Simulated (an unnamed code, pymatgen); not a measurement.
# What does Bi₃Rh₅ look like in a diffractometer?

Space group P-6m2 (no. 187), a = 4.0747 Å, c = 11.2816 Å.

| site | atom | x | y | z |
| --- | --- | --- | --- | --- |
| 2g | Bi | 0 | 0 | 0.2706 |
| 1e | Bi | 2/3 | 1/3 | 0 |
| 1f | Rh | 2/3 | 1/3 | 1/2 |
| 2h | Rh | 1/3 | 2/3 | 0.3885 |
| 2h | Rh | 1/3 | 2/3 | 0.8722 |

A made-up structure: cell and coordinates come from a PBE relaxation of a made-up starting structure.

Predict the lines for X-rays of λ = 0.3542 Å, 0° to 16° (lines of intensity 2 or more), with no thermal factor.

| 2θ (°) | d (Å) | I | hkl |
| --- | --- | --- | --- |
| 5.399 | 3.7605 | 3.0 | 003 |
| 5.753 | 3.5288 | 2.3 | 100 |
| 6.029 | 3.3679 | 6.4 | 101 |
| 6.788 | 2.9916 | 100.0 | 102 |
| 7.200 | 2.8204 | 2.5 | 004 |
| 7.893 | 2.5733 | 6.1 | 103 |
| 9.221 | 2.2032 | 66.9 | 104 |
| 9.974 | 2.0373 | 64.5 | 110 |
| 10.691 | 1.9009 | 9.2 | 105 |
| 11.348 | 1.7913 | 3.1 | 113 |
| 12.074 | 1.6839 | 22.8 | 202 |
| 12.253 | 1.6594 | 16.1 | 106 |
| 12.312 | 1.6515 | 4.1 | 114 |
| 12.618 | 1.6117 | 2.7 | 007 |
| 13.599 | 1.4958 | 22.8 | 204 |
| 14.429 | 1.4102 | 4.6 | 008 |
| 14.641 | 1.3899 | 3.9 | 205 |
| 15.684 | 1.2980 | 21.7 | 212 |
| 15.823 | 1.2866 | 7.7 | 206 |

The strongest lines are 102 at 6.79°, 104 at 9.22° and 110 at 9.97°. Calculated with pymatgen: kinematic powder X-ray diffraction, neutral independent atoms without anomalous dispersion, Lorentz-polarisation factor of an unpolarised beam without monochromator.

Intensity goes as |F|² × multiplicity × Lorentz-polarisation factor, with F = Σ f exp(−B s²) × Σ exp 2πi(hx + ky + lz) over the elements, s = sin θ/λ (f in electrons):

| hkl | s (Å⁻¹) | Bi: f·T × phase sum | Rh: f·T × phase sum | abs F | m | LP | I |
| --- | --- | --- | --- | --- | --- | --- | --- |
| 102 | 0.167 | 72.95 × (-2.43-0.87i) | 37.71 × (-0.63-0.63i) | 219.4 | 12 | 567.6 | 100.0 |
| 114 | 0.303 | 62.15 × (2.74) | 30.82 × (-2.88) | 81.4 | 12 | 171.0 | 4.1 |
| 110 | 0.245 | 66.57 × (3.00) | 33.49 × (5.00) | 367.1 | 6 | 261.7 | 64.5 |

For 102, |F| is 54 % of what all atoms in phase would give; for 114 it is 24 %.

Q: Which lines appear with neutrons of λ = 1.909 Å between 0° and 80°, and how strong are they (lines of intensity 0.1 or more; isotropic B of 0.21 Å² (Bi) and 0.21 Å² (Rh))?

| 2θ (°) | d (Å) | I | hkl |
| --- | --- | --- | --- |
| 29.407 | 3.7605 | 1.3 | 003 |
| 31.387 | 3.5288 | 5.7 | 100 |
| 32.928 | 3.3679 | 3.0 | 101 |
| 37.212 | 2.9916 | 91.3 | 102 |
| 39.562 | 2.8204 | 0.8 | 004 |
| 43.546 | 2.5733 | 6.1 | 103 |
| 50.052 | 2.2563 | 0.2 | 005 |
| 51.347 | 2.2032 | 100.0 | 104 |
| 55.874 | 2.0373 | 93.7 | 110 |
| 60.280 | 1.9009 | 9.8 | 105 |
| 64.395 | 1.7913 | 2.0 | 113 |
| 65.501 | 1.7644 | 1.6 | 200 |
| 66.399 | 1.7432 | 0.9 | 201 |
| 69.059 | 1.6839 | 32.5 | 202 |
| 70.228 | 1.6594 | 24.6 | 106 |
| 70.613 | 1.6515 | 1.8 | 114 |
| 72.633 | 1.6117 | 3.7 | 007 |
| 73.391 | 1.5973 | 2.7 | 203 |
| 78.282 | 1.5121 | 0.7 | 115 |
| 79.303 | 1.4958 | 52.6 | 204 |

The strongest lines are 104 at 51.35°, 110 at 55.87° and 102 at 37.21°. Calculated with pymatgen: kinematic powder neutron diffraction, constant wavelength, bound coherent scattering lengths of natural elements, Lorentz factor 1/(sin² θ cos θ), nuclear scattering alone.

Intensity goes as |F|² × multiplicity × Lorentz factor, with F = Σ b exp(−B s²) × Σ exp 2πi(hx + ky + lz) over the elements, s = sin θ/λ (b in fm):

| hkl | s (Å⁻¹) | Bi: b·T × phase sum | Rh: b·T × phase sum | abs F | m | L | I |
| --- | --- | --- | --- | --- | --- | --- | --- |
| 104 | 0.227 | 8.44 × (1.24-0.87i) | 5.82 × (1.44-4.23i) | 37.0 | 12 | 5.9 | 100.0 |
| 201 | 0.287 | 8.39 × (-0.76+0.87i) | 5.78 × (0.57-0.75i) | 4.3 | 12 | 4.0 | 0.9 |
| 102 | 0.167 | 8.48 × (-2.43-0.87i) | 5.85 × (-0.63-0.63i) | 26.7 | 12 | 10.4 | 91.3 |

For 104, |F| is 68 % of what all atoms in phase would give; for 201 it is 8 %.

Scattering powers: Bi Z = 83, b = 8.532 fm and Rh Z = 45, b = 5.88 fm.

Measured cost of the runs behind these results (Bi3Rh5), all on 4 threads of AMD EPYC 7B13 (Zen 3), shared host:

| program | run | level | atoms | k-mesh | cutoff | wall time |
| --- | --- | --- | --- | --- | --- | --- |
| pymatgen | X-ray powder pattern | – | – | – | – | 1.4 s |
| pymatgen | neutron powder pattern | – | – | – | – | 1.4 s |
| unnamed code | cell relaxation | PBE | 8 | 7×7×3 | 420 eV | 22 s |

[A formula made up here can match a known compound.]
